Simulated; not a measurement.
# SiC (honeycomb monolayer): band edges against the vacuum level, part 2 of 2

Wanted: ionisation potential and electron affinity of SiC (honeycomb monolayer) from density functionals and G0W0.

Density functionals and G0W0, plane waves, PAW, Coulomb interaction cut off across the vacuum. Known limits of the many-body steps: not at the basis limit; coarse mesh for a sheet.

So far. Step 4 (PBE0, 9×9×1 mesh): The gap stands +1.49 eV against PBE. Step 5 (G0W0@PBE, 86 bands, 9×9×1 mesh): The gap on the mesh goes from 2.56 eV to 3.82 eV, a correction of +1.26 eV. Between the two edge states, bare exchange in place of the xc potential would open the gap by 6.10 eV, and correlation takes back 4.84 eV.

### Step 6. G0W0@PBE, 238 bands, 9×9×1 mesh

Level of this step: G0W0 on PBE, plane waves, PAW.

Bands and screening cutoff are moved together, since each hides the error of the other.

The input, input.yaml:

```yaml
crystal:
  lattice:
    - [3.0965798456, 0.0, 0.0]
    - [-1.5482899228, 2.6817168112, 0.0]
    - [0.0, 0.0, 23.2]
  atoms:
    - { symbol: Si, position: [0.3333333333, 0.6666666667, 0.4999996192] }
    - { symbol: C, position: [0.6666666667, 0.3333333333, 0.5000003808] }
  periodic: [true, true, false]
kpoints:
  mp_grid: { grid: [9, 9, 1] }
hamiltonian:
  xc: pbe
scf:
  occupations: { method: fixed }
gw:
  n_empty_bands: 234
  ecut_chi: 66.0
  qp_bands: [v2, c2]
  qp_kpoints: band_edges
  screening: { model: contour_deformation }
```

Command:

```console
$ dft run input.yaml --threads 3 --pin off --max-ram 64512MiB --backend cuda --events-out ev --progress --plain --runs-dir out --devices 1 --max-vram 24GiB  # rebuilt from the run's record
```

Numbers of over 12 decimals in the logs are rounded to 6 here.

The program printed:

```text
[...]
GPUs: using 1 of 1 available (devices: 1).
[...]
GPU FFT provider: cuFFT
GPU libraries: cuBLAS 13.8.2, cuFFT 12.4.0, cuSOLVER 12.3.4
Crystal: 2 atoms, lattice volume = 192.656 Å³
Basis set: ecut = 420 eV, 3737 PW (Γ)
Bands: 8, of which v1, the nominal top of the filled ones, is band 4 counted from 1 (3 counted from 0)
Symmetry: 12 space group operations
[...]
1     6     -0.0850    -0.8799    -1.3099    -2.4174  0.8808     0.1436     0.1427  root
[...]
11     3    -10.6828   -18.5859     3.9089   -13.8838  0.6602   -11.5094   -11.4760  root
    11     4     -5.0304   -15.3490     1.3765   -13.3595  0.7401    -5.6528    -5.6434  root
    11     5     -2.4717    -6.6302    -3.3652   -10.7401  0.7554    -1.7118    -1.7272  root
    11     6      1.8837    -3.1345    -3.6478    -7.4327  0.8164     2.5324     2.5340  root
[key lines of the parts left out:]
SCF converged after 6 iterations
Free energy (F): -886.153090 eV
Fermi energy:    -5.030383 eV
```

The job ended after 9.9 s (1 × NVIDIA H100 80GB HBM3 (shared by 3 runs) with 3 threads of AMD EPYC 7R13 (Zen 3), shared host; peak memory 1.4 GiB; 16 s of CPU time).

Numbers from this step:

```
bands summed                                 : 238
plane waves in the screening matrix          : 223
G0W0 gap on the mesh                         : 3.916 eV
k of the valence top                         : 0.3333, 0.3333, 0
k of the conduction bottom                   : 0.3333, 0.3333, 0
starting gap on the mesh                     : 2.559 eV
least direct G0W0 gap on the computed points : 3.916 eV
```

Against the run with 9×9×1 mesh, 82 empty bands, screening to 33 eV, the gap moves by +0.10 eV.

### Step 7. G0W0@PBE, 508 bands, 9×9×1 mesh

input.yaml: that of step 6 with these lines changed.

```diff
@@ -15,5 +15,6 @@
   occupations: { method: fixed }
+  convergence: { dr2_threshold: 1.0e-10 }
 gw:
-  n_empty_bands: 234
-  ecut_chi: 66.0
+  n_empty_bands: 504
+  ecut_chi: 110.0
   qp_bands: [v2, c2]
```

The program printed:

```text
[...]
GPUs: using 1 of 1 available (devices: 1).
[...]
GPU FFT provider: cuFFT
GPU libraries: cuBLAS 13.8.2, cuFFT 12.4.0, cuSOLVER 12.3.4
Crystal: 2 atoms, lattice volume = 192.656 Å³
Basis set: ecut = 420 eV, 3737 PW (Γ)
Bands: 8, of which v1, the nominal top of the filled ones, is band 4 counted from 1 (3 counted from 0)
Symmetry: 12 space group operations
[...]
1     6     -0.0870    -0.8757    -1.3357    -2.4092  0.8805     0.1115     0.1108  root
[...]
11     3    -10.6828   -18.5858     3.7348   -13.8838  0.6583   -11.6982   -11.6501  root
    11     4     -5.0304   -15.3490     1.1509   -13.3595  0.7354    -5.8878    -5.8690  root
    11     5     -2.4717    -6.6302    -3.4738   -10.7401  0.7540    -1.8248    -1.8357  root
    11     6      1.8836    -3.1345    -3.7288    -7.4327  0.8111     2.4444     2.4530  root
[key lines of the parts left out:]
SCF converged after 8 iterations
Free energy (F): -886.153090 eV
Fermi energy:    -5.030401 eV
```

It took 23 s on 1 × NVIDIA H100 80GB HBM3 (shared by 3 runs) with 3 threads; peak memory 2.1 GiB.

Numbers from this step:

| Item | Value |
| --- | --- |
| bands summed | 508 |
| plane waves in the screening matrix | 525 |
| G0W0 gap on the mesh | 4.033 eV |
| k of the valence top | 0.3333, 0.3333, 0 |
| k of the conduction bottom | 0.3333, 0.3333, 0 |
| starting gap on the mesh | 2.559 eV |
| least direct G0W0 gap on the computed points | 4.033 eV |

Against the run with 9×9×1 mesh, 234 empty bands, screening to 66 eV, the gap moves by +0.12 eV.

### Step 8. G0W0@PBE, 931 bands, 9×9×1 mesh

input.yaml: that of step 7 with these lines changed.

```diff
@@ -15,6 +15,5 @@
   occupations: { method: fixed }
-  convergence: { dr2_threshold: 1.0e-10 }
 gw:
-  n_empty_bands: 504
-  ecut_chi: 110.0
+  n_empty_bands: 927
+  ecut_chi: 165.0
   qp_bands: [v2, c2]
```

The program printed:

```text
[...]
GPUs: using 1 of 1 available (devices: 1).
[...]
GPU FFT provider: cuFFT
GPU libraries: cuBLAS 13.8.2, cuFFT 12.4.0, cuSOLVER 12.3.4
Crystal: 2 atoms, lattice volume = 192.656 Å³
Basis set: ecut = 420 eV, 3737 PW (Γ)
Bands: 8, of which v1, the nominal top of the filled ones, is band 4 counted from 1 (3 counted from 0)
Symmetry: 12 space group operations
[...]
1     6     -0.0850    -0.8799    -1.3589    -2.4174  0.8799     0.0942     0.0935  root
[...]
11     3    -10.6828   -18.5859     3.6294   -13.8838  0.6574   -11.8093   -11.7555  root
    11     4     -5.0304   -15.3490     1.0277   -13.3595  0.7336    -6.0180    -5.9921  root
    11     5     -2.4717    -6.6302    -3.5241   -10.7401  0.7538    -1.8768    -1.8860  root
    11     6      1.8837    -3.1345    -3.7665    -7.4327  0.8074     2.4022     2.4154  root
[key lines of the parts left out:]
SCF converged after 6 iterations
Free energy (F): -886.153090 eV
Fermi energy:    -5.030383 eV
```

Wall time 47 s (1 × NVIDIA H100 80GB HBM3 (shared by 3 runs) with 3 threads); peak memory 3.8 GiB.

This step gave:

- bands summed: 931
- plane waves in the screening matrix: 967
- G0W0 gap on the mesh: 4.106 eV
- k of the valence top: 0.3333, 0.3333, 0
- k of the conduction bottom: 0.3333, 0.3333, 0
- starting gap on the mesh: 2.559 eV
- least direct G0W0 gap on the computed points: 4.106 eV

Against the run with 9×9×1 mesh, 504 empty bands, screening to 110 eV, the gap moves by +0.07 eV.

### Step 9. Edges on one scale

Energies in eV below the vacuum level of the top face. Times are wall times on 1 × NVIDIA H100 80GB HBM3 (shared by 3 runs) with 3 threads of AMD EPYC 7R13 (Zen 3), shared host, good to a factor of about two.

```csv
level,mesh,ionisation potential,electron affinity,difference,time
PBE,9×9×1,5.03,2.49,2.54,3.4 s
HSE06,9×9×1,5.49,2.15,3.34,8.7 s
PBE0,9×9×1,5.84,1.80,4.04,8.3 s
"G0W0@PBE, 86 bands",9×9×1,5.27,1.45,3.82,13 s
"G0W0@PBE, 238 bands",9×9×1,5.64,1.73,3.92,9.9 s
"G0W0@PBE, 508 bands",9×9×1,5.87,1.84,4.03,23 s
"G0W0@PBE, 931 bands",9×9×1,5.99,1.89,4.11,47 s
```

### Step 10. Summary of results

* PBE: IP 5.03 eV, EA 2.49 eV
* HSE06: IP 5.49 eV, EA 2.15 eV
* PBE0: IP 5.84 eV, EA 1.80 eV
* G0W0@PBE, 931 bands (short of the band limit): IP 5.99 eV, EA 1.89 eV
* estimated G0W0 limit: IP 6.14 eV, EA 1.95 eV
* known limits: not at the basis limit; coarse mesh for a sheet

**Reading.** From 86 to 931 bands the ionisation potential grows by +0.72 eV while the gap changes by +0.29 eV. A line in one over the bands estimates limits of 6.14 eV and 1.95 eV; the pair below gives 6.07 eV for the first, so the estimate is still climbing and is likely low. Absolute G0W0 levels, the valence edge above all, usually converge more slowly with bands than the gap, and all values hold for this one mesh. The mesh in the plane is coarse for a sheet; gap and any exciton binding can still move on denser ones.

[Paths, hosts, dates, memory and timing lines, banners, echoed tables and standing remarks are left out of the program output.]

[Logs are printed without paths, hosts, clocks, repeated set-up lines and the standing remarks that a program may print on its own settings, such as how far it seeks lower states.]

[Runs of the session that timed out or met a known fault of the program may be left out.]

[Cells called generated may have been cut or substituted from an entry of the Crystallography Open Database or the Materials Project.]

[Hosts, paths, dates, database ids (printed as entryN), source tags and the programs' standing remarks are cut or masked in the printed files.]
